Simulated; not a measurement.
# 3-layer 1T-SnS2 (AA) in a perpendicular field

Wanted: the out-of-plane response of the 3-layer 1T-SnS2 (AA). A positive field points along +c.

Main program and level: unnamed code; plane-wave DFT, PBE-D3(BJ), built-in PAW.

## (1) Set-up

The cell holds 9 atoms: 6 S and 3 Sn. Its edges and angles: a = 3.700 Å, b = 3.700 Å, c = 53.846 Å, α = 90.0°, β = 90.0°, γ = 120.0°. Regions: layer 1: 1T-SnS2, 3 atoms (2 S and 1 Sn); layer 2: 1T-SnS2, 3 atoms (2 S and 1 Sn); layer 3: 1T-SnS2, 3 atoms (2 S and 1 Sn). Vacuum lies along c.

## (2) Relaxing the slab

The starting cell is a guess, so the in-plane lattice and the atoms are relaxed first, with the slab cut off from its images along the normal.

The input, input.yaml:

```yaml
crystal:
  lattice:
    - [3.7, 0.0, 0.0]
    - [-1.85, 3.204293994, 0.0]
    - [0.0, 0.0, 53.84550053]
  atoms:
    - { symbol: S, position: [0.6666666667, 0.3333333333, 0.3937190627] }
    - { symbol: Sn, position: [0.0, 0.0, 0.4105743879] }
    - { symbol: S, position: [0.3333333333, 0.6666666667, 0.4274297131] }
    - { symbol: S, position: [0.6666666667, 0.3333333333, 0.4831446748] }
    - { symbol: Sn, position: [0.0, 0.0, 0.5] }
    - { symbol: S, position: [0.3333333333, 0.6666666667, 0.5168553252] }
    - { symbol: S, position: [0.6666666667, 0.3333333333, 0.5725702869] }
    - { symbol: Sn, position: [0.0, 0.0, 0.5894256121] }
    - { symbol: S, position: [0.3333333333, 0.6666666667, 0.6062809373] }
  periodic: [true, true, false]
kpoints:
  mp_grid: { grid: [12, 12, 1] }
hamiltonian:
  xc: pbe
  dispersion: d3bj
scf:
  occupations: { method: fermi_dirac, width: 0.05 }
  convergence: { dr2_threshold: 1.0e-09 }
relax:
  f_tol: 0.004
  max_steps: 90
  cell: {}
output:
  write_potential: true
  write_density: true
  volumetric_format: npy
```

Started as:

```bash
> dft run input.yaml --threads 4 --pin off --max-ram 8192MiB --backend cpu --events-out ev --progress --plain --runs-dir out
```

Numbers of over 12 decimals in the logs are rounded to 6 here.

Output:

```text
Warning: relax.cell: scf.convergence.dr2_threshold = 1e-9 eV is looser than the 1.95690676886e-10 eV advised for a relaxation that steers and ends on the stress (1e-10 eV for each atom of the cell: 9, times the square of relax.cell.stress_2d_tol = 0.05 N/m over 21.4 Å (the atoms' height at the walk's start and 5 Å past either face), 2.331e-2 GPa, over a crystal's default 0.05). What an SCF threshold leaves in a stress goes as its square root, and in the free energy as the threshold itself, and one threshold admits the most on a small cell: [figures from the program's tests cut] Set scf.convergence.dr2_threshold to 1.95690676886e-10 eV or tighter. [rest of the remark cut]
Engine: dft, x86_64-unknown-linux-gnu
Pseudopotentials: kind: paw
Pseudopotential: S, paw, valence charge 6, recommended cutoff 420 eV (normal), S.paw
Pseudopotential: Sn, paw, valence charge 14, recommended cutoff 420 eV (normal), Sn.paw
Functional definition: PBE
  parameter kappa = 0.804
  parameter beta = 0.066725
  exchange = pbe_x(kappa = kappa, mu = beta*pi^2/3)
  correlation = pbe_c(beta = beta)
Crystal: 9 atoms, lattice volume = 638.386 Å³
Basis set: ecut = 420 eV, 12527 PW (Γ), exchange–correlation on 50×50×720 points (8 copies of the dense FFT grid, shifted against one another)
Bands: 48, of which v1, the nominal top of the filled ones, is band 39 counted from 1 (38 counted from 0)
Symmetry: 12 space group operations
Space group: P-3m1 (ITA 164), of the structure as read, at distance tolerance 8.6e-5 Å
k-points: 19 of 144
Non-local potential: S, projectors of the file, l = 0: 2, l = 1: 2, l = 2: 2
Non-local potential: Sn, projectors of the file, l = 0: 2, l = 1: 2, l = 2: 2, l = 3: 2
PAW form: soft (Blöchl's): semilocal exchange-correlation on the pseudo side does not see the compensation charge
PAW one-centre angular grid: S, 110 points (default); XC on 64 Gauss nodes
PAW one-centre angular grid: Sn, 590 points (default); XC on 64 Gauss nodes
Initial density: superposition of atomic densities (neutral atoms: chi_scale 0, normalization atom), corrected by the library's trained network
Initial wavefunctions: pseudopotential atomic-orbital guess
Functional: x = pbe(κ = 0.804, μ = 0.219515), c = pbe(β = 0.066725)
SCF iter   1: F=—  HF=-23480.479505 eV  |F-HF|=—  |Δ(HF+E_count)|=         —  Δρ=2.43e-3  dr2=5.48e-2  ethr=1.77e-3  ⟨swp⟩=24.2  Hψ=8197  notcnv=0  defer=8
preconditioner: auto → Resta (q_TF=auto, 1.922 Å⁻¹)  ε∞=1.6  [insulator: Δε(μ)=1.201 eV  Ē_g=16.503 eV  σ=0.050 eV  W_gap=1.00  n_scr=32 (ndim 8)  ℏωp=13.0 eV  f_vac=0.718  D(μ)=0.00/eV (n_scr^D=0)  ε∞_Penn≈1.6  vacuum switching on, ρ_ref=2.0e-2 e/Å³]
SCF iter   2: F=—  HF=-23480.458703 eV  |F-HF|=—  |Δ(HF+E_count)|=   2.08e-2  Δρ=8.08e-4  dr2=4.43e-3  ethr=7.03e-5  ⟨swp⟩=3.5  Hψ=2321  notcnv=0  defer=50
SCF iter   3: F=—  HF=-23480.459219 eV  |F-HF|=—  |Δ(HF+E_count)|=   5.16e-4  Δρ=3.97e-4  dr2=3.77e-3  ethr=5.68e-6  ⟨swp⟩=3.9  Hψ=2402  notcnv=0  defer=51
SCF iter   4: F=—  HF=-23480.459090 eV  |F-HF|=—  |Δ(HF+E_count)|=   1.29e-4  Δρ=2.18e-4  dr2=3.82e-4  ethr=4.83e-6  ⟨swp⟩=2.8  Hψ=1323  notcnv=0  defer=49
SCF iter   5: F=—  HF=-23480.459419 eV  |F-HF|=—  |Δ(HF+E_count)|=   3.29e-4  Δρ=6.28e-5  dr2=3.31e-5  ethr=4.90e-7  ⟨swp⟩=3.8  Hψ=1918  notcnv=0  defer=49
SCF iter   6: F=—  HF=-23480.459547 eV  |F-HF|=—  |Δ(HF+E_count)|=   1.28e-4  Δρ=1.43e-5  dr2=1.29e-6  ethr=4.24e-8  ⟨swp⟩=3.2  Hψ=2006  notcnv=0  defer=49
SCF iter   7: F=—  HF=-23480.459588 eV  |F-HF|=—  |Δ(HF+E_count)|=   4.09e-5  Δρ=3.91e-6  dr2=9.84e-8  ethr=1.65e-9  ⟨swp⟩=3.5  Hψ=2290  notcnv=0  defer=49
SCF iter   8: F=—  HF=-23480.459588 eV  |F-HF|=—  |Δ(HF+E_count)|=   2.05e-7  Δρ=1.01e-6  dr2=6.96e-9  ethr=1.26e-10  ⟨swp⟩=2.9  Hψ=1791  notcnv=0  defer=49
SCF iter   9: F=-23480.459588 eV  HF=-23480.459588 eV  |F-HF|=1.71e-10  |Δ(HF+E_count)|=   2.55e-8  Δρ=3.13e-7  dr2=8.31e-10  ethr=1.28e-12  ⟨swp⟩=14.1  Hψ=8699  notcnv=0
SCF 1 converged in 9 iterations: F = -23480.459588 eV  dr2 = 8.31e-10
  greatest PAW one-centre occupation: 0.994 electrons in one spin orbital (limit 2), on the Sn atom at site 4 (counted from 0), in its partial waves of l = 2
relax step   1: F+E_penalty+E_count = -23480.45958832 eV  Δ(F+E_penalty+E_count) = +0.000e0 eV  max|allowed force component| = 6.119e0 eV/Å  Δτ_max = 0.0000 Å  P = +73.956 N/m  Ω = 638.386 Å³  fix = [c, alpha, beta]  reactions: c +0.000 N/m  (9 SCF iters, accepted)
Crystal: 9 atoms, lattice volume = 667.045 Å³
Basis set: ecut = 420 eV, 13067 PW (Γ), exchange–correlation on 50×50×720 points (8 copies of the dense FFT grid, shifted against one another)
Initial density: handed on by an earlier stage of this run
Initial wavefunctions: those handed on with the density
iter 1 solved again at ethr=6.89e-4 eV; its pass at ethr=3.10e-3 eV (dr2=5.37e-1 eV) is discarded
SCF iter   1: F=—  HF=-23487.511711 eV  |F-HF|=—  |Δ(HF+E_count)|=         —  Δρ=7.17e-3  dr2=5.36e-1  ethr=6.89e-4  ⟨swp⟩=3.7  Hψ=6754  notcnv=0  defer=3
preconditioner: auto → Resta (q_TF=auto, 1.908 Å⁻¹)  ε∞=1.6  [insulator: Δε(μ)=0.791 eV  Ē_g=15.918 eV  σ=0.050 eV  W_gap=1.00  n_scr=32 (ndim 8)  ℏωp=12.7 eV  f_vac=0.714  D(μ)=0.00/eV (n_scr^D=0)  ε∞_Penn≈1.6  vacuum switching on, ρ_ref=1.8e-2 e/Å³]
SCF iter   2: F=—  HF=-23487.373966 eV  |F-HF|=—  |Δ(HF+E_count)|=   1.38e-1  Δρ=3.04e-3  dr2=3.35e-2  ethr=6.87e-4  ⟨swp⟩=5.4  Hψ=1827  notcnv=0  defer=8
SCF iter   3: F=—  HF=-23487.377369 eV  |F-HF|=—  |Δ(HF+E_count)|=   3.40e-3  Δρ=1.51e-3  dr2=2.22e-2  ethr=4.29e-5  ⟨swp⟩=4.4  Hψ=2324  notcnv=0  defer=24
SCF iter   4: F=—  HF=-23487.377475 eV  |F-HF|=—  |Δ(HF+E_count)|=   1.06e-4  Δρ=8.57e-4  dr2=1.68e-2  ethr=2.85e-5  ⟨swp⟩=3.6  Hψ=1641  notcnv=0  defer=50
SCF iter   5: F=—  HF=-23487.375672 eV  |F-HF|=—  |Δ(HF+E_count)|=   1.80e-3  Δρ=2.76e-4  dr2=1.25e-3  ethr=2.16e-5  ⟨swp⟩=3.1  Hψ=1155  notcnv=0  defer=52
SCF iter   6: F=—  HF=-23487.375512 eV  |F-HF|=—  |Δ(HF+E_count)|=   1.60e-4  Δρ=6.02e-5  dr2=6.51e-5  ethr=1.61e-6  ⟨swp⟩=3.2  Hψ=1582  notcnv=0  defer=50
SCF iter   7: F=—  HF=-23487.375461 eV  |F-HF|=—  |Δ(HF+E_count)|=   5.13e-5  Δρ=2.00e-5  dr2=3.21e-6  ethr=8.34e-8  ⟨swp⟩=3.2  Hψ=1881  notcnv=0  defer=50
SCF iter   8: F=—  HF=-23487.375495 eV  |F-HF|=—  |Δ(HF+E_count)|=   3.38e-5  Δρ=7.71e-6  dr2=6.37e-7  ethr=4.12e-9  ⟨swp⟩=3.1  Hψ=2101  notcnv=0  defer=48
SCF iter   9: F=—  HF=-23487.375495 eV  |F-HF|=—  |Δ(HF+E_count)|=   9.15e-8  Δρ=3.42e-6  dr2=1.53e-7  ethr=8.17e-10  ⟨swp⟩=3.2  Hψ=1733  notcnv=0  defer=48
[...]
relax step   8: F+E_penalty+E_count = -23490.93865680 eV  Δ(F+E_penalty+E_count) = -5.007e-2 eV  max|allowed force component| = 3.286e-2 eV/Å  Δτ_max = 0.1958 Å  P = +0.327 N/m  Ω = 629.164 Å³  energy of the carried Pulay correction = +1.802e-3 eV  fix = [c, alpha, beta]  reactions: c +0.000 N/m  (12 SCF iters, accepted)
relax step   9: F+E_penalty+E_count = -23490.95310514 eV  Δ(F+E_penalty+E_count) = -1.445e-2 eV  max|allowed force component| = 1.380e-2 eV/Å  Δτ_max = 0.1448 Å  P = +0.445 N/m  Ω = 626.615 Å³  energy of the carried Pulay correction = +2.305e-3 eV  fix = [c, alpha, beta]  reactions: c +0.000 N/m  (10 SCF iters, accepted)
relax step  10: F+E_penalty+E_count = -23490.95274150 eV  Δ(F+E_penalty+E_count) = +3.636e-4 eV  max|allowed force component| = 6.156e-2 eV/Å  Δτ_max = 0.0473 Å  P = -0.090 N/m  Ω = 629.639 Å³  energy of the carried Pulay correction = +1.709e-3 eV  fix = [c, alpha, beta]  reactions: c -0.000 N/m  (9 SCF iters, accepted)
relax step  11: F+E_penalty+E_count = -23490.95440409 eV  Δ(F+E_penalty+E_count) = -1.663e-3 eV  max|allowed force component| = 1.844e-3 eV/Å  Δτ_max = 0.0145 Å  P = -0.009 N/m  Ω = 627.900 Å³  energy of the carried Pulay correction = +2.051e-3 eV  fix = [c, alpha, beta]  reactions: c -0.000 N/m  (8 SCF iters, accepted)
relax step  12: F+E_penalty+E_count = -23490.95445184 eV  Δ(F+E_penalty+E_count) = -4.774e-5 eV  max|allowed force component| = 4.502e-4 eV/Å  Δτ_max = 0.0073 Å  P = -0.000 N/m  Ω = 627.751 Å³  energy of the carried Pulay correction = +2.080e-3 eV  fix = [c, alpha, beta]  reactions: c -0.000 N/m  (8 SCF iters, accepted)
relax step  13: F+E_penalty+E_count = -23490.95359433 eV  Δ(F+E_penalty+E_count) = +8.575e-4 eV  max|allowed force component| = 4.911e-4 eV/Å  Δτ_max = 0.0000 Å  P = -0.100 N/m  Ω = 627.751 Å³  fix = [c, alpha, beta]  reactions: c -0.000 N/m  stress off target by 9.97e-2 N/m on what of the cell is left free  SCF on the basis re-selected at this cell (its energy is not comparable with the rows above)  (6 SCF iters)
relax step  14: F+E_penalty+E_count = -23490.95365549 eV  Δ(F+E_penalty+E_count) = -6.116e-5 eV  max|allowed force component| = 1.591e-3 eV/Å  Δτ_max = 0.0030 Å  P = -0.026 N/m  Ω = 627.352 Å³  energy of the carried Pulay correction = +3.404e-5 eV  fix = [c, alpha, beta]  reactions: c -0.000 N/m  (7 SCF iters, accepted)
iter 1 solved again at ethr=3.59e-7 eV; its pass at ethr=3.10e-3 eV (dr2=2.80e-4 eV) is discarded
SCF iter   1: F=—  HF=-23490.953477 eV  |F-HF|=—  |Δ(HF+E_count)|=         —  Δρ=1.35e-6  dr2=5.76e-9  ethr=3.59e-7  ⟨swp⟩=5.3  Hψ=10034  notcnv=0
eigensolver tolerance schedule: the retry pair's looser diagonalisation over-reported the residual by 48640.08 of it (diagonalisation noise at an unbounded share of the residual, at the tolerance the schedule requests for it); recorded, not acted on — ethr = c·dr2/N_el stays at c = 1.0e-1
SCF iter   2: F=—  HF=-23490.953621 eV  |F-HF|=—  |Δ(HF+E_count)|=   1.44e-4  Δρ=8.84e-7  dr2=4.40e-9  ethr=7.38e-12  ⟨swp⟩=7.2  Hψ=4491  notcnv=0
SCF iter   3: F=—  HF=-23490.953621 eV  |F-HF|=—  |Δ(HF+E_count)|=  9.46e-10  Δρ=5.84e-7  dr2=1.32e-9  ethr=5.64e-12  ⟨swp⟩=1.8  Hψ=1003  notcnv=0
SCF iter   4: F=-23490.953621 eV  HF=-23490.953621 eV  |F-HF|=2.62e-10  |Δ(HF+E_count)|=  1.31e-10  Δρ=4.31e-7  dr2=7.17e-10  ethr=1.28e-12  ⟨swp⟩=17.9  Hψ=7942  notcnv=0
SCF 15 converged in 4 iterations: F = -23490.953621 eV  dr2 = 7.17e-10
relax step  15: F+E_penalty+E_count = -23490.95362098 eV  Δ(F+E_penalty+E_count) = +3.451e-5 eV  max|allowed force component| = 1.586e-3 eV/Å  Δτ_max = 0.0000 Å  P = -0.026 N/m  Ω = 627.352 Å³  fix = [c, alpha, beta]  reactions: c -0.000 N/m  stress off target by 2.57e-2 N/m on what of the cell is left free  SCF on the basis re-selected at this cell (its energy is not comparable with the rows above)  (4 SCF iters)
basis re-selected at this cell: Δ(F+E_penalty+E_count) = +3.451e-5 eV, ΔP = +0.000 N/m vs the last step (what re-selecting the basis moved, of the pressure what is left beyond the Pulay correction that the steps carried, after the strain that the cell walked since its last selection, with what the two solves' SCF thresholds leave and, on support functions, any second-order correction that the steps lacked; it is no m [...]
WARN: The input density's exchange-correlation potential varies sharply where the density is thin. Do not read a vacuum level from v_tot or v_xc, or from such a field of the output density. On a cell that repeats whose density bears no net charge and no dipole along the vacuum's axis use v_es (v_loc + v_h of the components); under efield.dipole_correction with no amplitude use v_es + v_field, which holds any external [...]
SCF converged after 4 iterations
Free energy (F): -23490.953621 eV
Harris-Foulkes:  -23490.953621 eV  (|F-HF|=2.62e-10)
Internal energy: -23490.953621 eV  (E = F + TS)
E sigma→0 (E₀):  -23490.953621 eV
Entropy (-TS):   -0.000000 eV (-0.000 meV/atom)
Fermi energy:    -5.911722 eV
--- Per-component energies (eV) ---
  E_band       = -1378.642351
  E_kinetic    = 1201.020357
  E_local      = -374641.251792  (includes V_loc(G=0)·N_el)
  E_nonlocal   = 80.984515
  E_hartree    = 186955.610711
  E_xc         = -1723.885720
  E_vxc        = -805.911494  (∫ρ·V_xc dr)
  E_paw        = -16029.625940  (= ΣΔE_a)
  E_vpaw       = -1124.700019  (= ΣTr[D̂ρ^β])
  E_aug_tail   = 0.000008  (compensation charges beyond the density's cutoff)
  E_ewald      = 180668.841969
  E_disp       = -2.647731  (pairwise vdW)
  E_smearing   = -0.000000  (= −TS)
  E_closure    = -0.000000  (closes the sum)
  Σ components = -23490.953621   (vs F -23490.953621, Δ=0.00e0)
--- Forces (eV/Å), atoms counted from 1 ---
  atom   1  S      0.00000000    -0.00000000     0.00102519
  atom   2  Sn    -0.00000000     0.00000000     0.00016668
  atom   3  S      0.00000000     0.00000000    -0.00106811
  atom   4  S      0.00000000    -0.00000000     0.00158596
  atom   5  Sn    -0.00000000     0.00000000     0.00000000
  atom   6  S      0.00000000     0.00000000    -0.00158596
  atom   7  S      0.00000000    -0.00000000     0.00106811
  atom   8  Sn    -0.00000000    -0.00000000    -0.00016668
  atom   9  S     -0.00000000     0.00000000    -0.00102519
  max |Σ_I F_I| component: 5.78e-19 eV/Å
--- 2D stress c σ (N/m, compression-positive) ---
       -0.025676       0.000000       0.000000
        0.000000      -0.025676       0.000000
        0.000000       0.000000      -0.000000
  P = ½ c Tr σ = -0.0257 N/m
--- Band table (eV; the first three rows and the last of 19) ---
  k-point 0: bands = [... 35 lower, -6.8867, -6.8766, -6.8474, -6.8474, -4.6408, -4.1908, -3.7458, -2.9766, ... 5 higher]
  k-point 1: bands = [... 35 lower, -6.9023, -6.8187, -6.7807, -6.7703, -4.2353, -3.9577, -3.6930, -2.5868, ... 5 higher]
  k-point 2: bands = [... 35 lower, -6.9083, -6.8009, -6.7563, -6.7287, -3.9831, -3.8421, -3.7061, -2.1682, ... 5 higher]
  k-point 18: bands = [... 35 lower, -7.4386, -7.4386, -7.0458, -7.0458, -4.5424, -4.1473, -3.7579, -1.1209, ... 5 higher]
  the weakly bound empty levels are not read free of the cell's end (no_gap_told)
--- Relaxed structure (13 steps of the walk, 13 accepted, 2 SCFs on fresh bases) ---
  F+E_penalty+E_count = -23490.95362098 eV   max|allowed force component| = 1.586e-3 eV/Å   (the final SCF, on the basis selected at the relaxed cell)
  cell:  # Å, volume = 627.3522 Å³
    - [3.667885, 0.0, 0]
    - [-1.833942, 3.176481, 0]
    - [0, 0, 53.84550053]
  atoms:
    - { symbol: S, position: [0.666667, 0.333333, 0.364482] }
    - { symbol: Sn, position: [-1.9992134107707554e-17, 0, 0.392014] }
    - { symbol: S, position: [0.333333, 0.666667, 0.419500] }
    - { symbol: S, position: [0.666667, 0.333333, 0.472529] }
    - { symbol: Sn, position: [0, 0, 0.500000] }
    - { symbol: S, position: [0.333333, 0.666667, 0.527471] }
    - { symbol: S, position: [0.666667, 0.333333, 0.580500] }
    - { symbol: Sn, position: [1.9992134107707554e-17, 0, 0.607986] }
    - { symbol: S, position: [0.333333, 0.666667, 0.635518] }
```

The job ended after 6.4 min (4 threads of Intel Xeon at 2.50GHz (Skylake/Cascade Lake), shared host; peak memory 1.5 GiB; 23 min of CPU time).

Step by step:

| step | energy less that of the first step (eV) | largest force component (eV/Å) | volume (Å³) |
| --- | --- | --- | --- |
| 1 | 0.0000 | 6.1187 | 638.39 |
| 2 | -6.9159 | 3.3150 | 667.05 |
| 3 | -9.4283 | 1.5540 | 664.17 |
| 4 | -10.0180 | 0.3522 | 654.98 |
| 5 | -10.2063 | 0.2128 | 650.48 |
| 6 | -10.3374 | 0.1222 | 643.25 |
| 7 | -10.4290 | 0.0814 | 635.59 |
| 8 | -10.4791 | 0.0329 | 629.16 |
| 9 | -10.4935 | 0.0138 | 626.62 |
| 10 | -10.4932 | 0.0616 | 629.64 |
| 11 | -10.4948 | 0.0018 | 627.90 |
| 12 | -10.4949 | 0.0004 | 627.75 |
| 13* | -10.4940 | 0.0005 | 627.75 |
| 14 | -10.4941 | 0.0016 | 627.35 |
| 15* | -10.4940 | 0.0016 | 627.35 |

Relaxation steps marked * repeat the geometry before them on a plane-wave basis chosen anew for their cell, so energy and pressure can jump there.

The run keeps the 12 symmetry operations that it works with, so distortions that break them were not tested.

| cell as run | before | after | change |
| --- | --- | --- | --- |
| a (Å) | 3.700 | 3.668 | -0.9 % |
| b (Å) | 3.700 | 3.668 | -0.9 % |

The atoms that moved most (Å, along periodic axes as changes of fractional coordinates times the final cell, across vacuum about the mean position):

| atom | dx | dy | dz | length |
| --- | --- | --- | --- | --- |
| S9 | 0.000 | 0.000 | 1.574 | 1.574 |
| S1 | 0.000 | 0.000 | -1.574 | 1.574 |
| Sn2 | 0.000 | 0.000 | -0.999 | 0.999 |
| Sn8 | 0.000 | 0.000 | 0.999 | 0.999 |
| S6 | 0.000 | 0.000 | 0.572 | 0.572 |
| S4 | 0.000 | 0.000 | -0.572 | 0.572 |
| S7 | 0.000 | 0.000 | 0.427 | 0.427 |
| S3 | 0.000 | 0.000 | -0.427 | 0.427 |

The lattice constant a goes from 3.700 to 3.668 Å.

[end of part 1 of 3]

[Logs are printed without paths, hosts, clocks, repeated set-up lines and the standing remarks that a program may print on its own settings, such as how far it seeks lower states.]

[Hosts, paths, dates, database ids (printed as entryN), source tags and the programs' standing remarks are cut or masked in the printed files.]

[Maps of the electrostatic potential energy from the program leave out the sawtooth potential of an applied field or a dipole correction, so their vacuum need not be flat; planar profiles and work functions include it.]
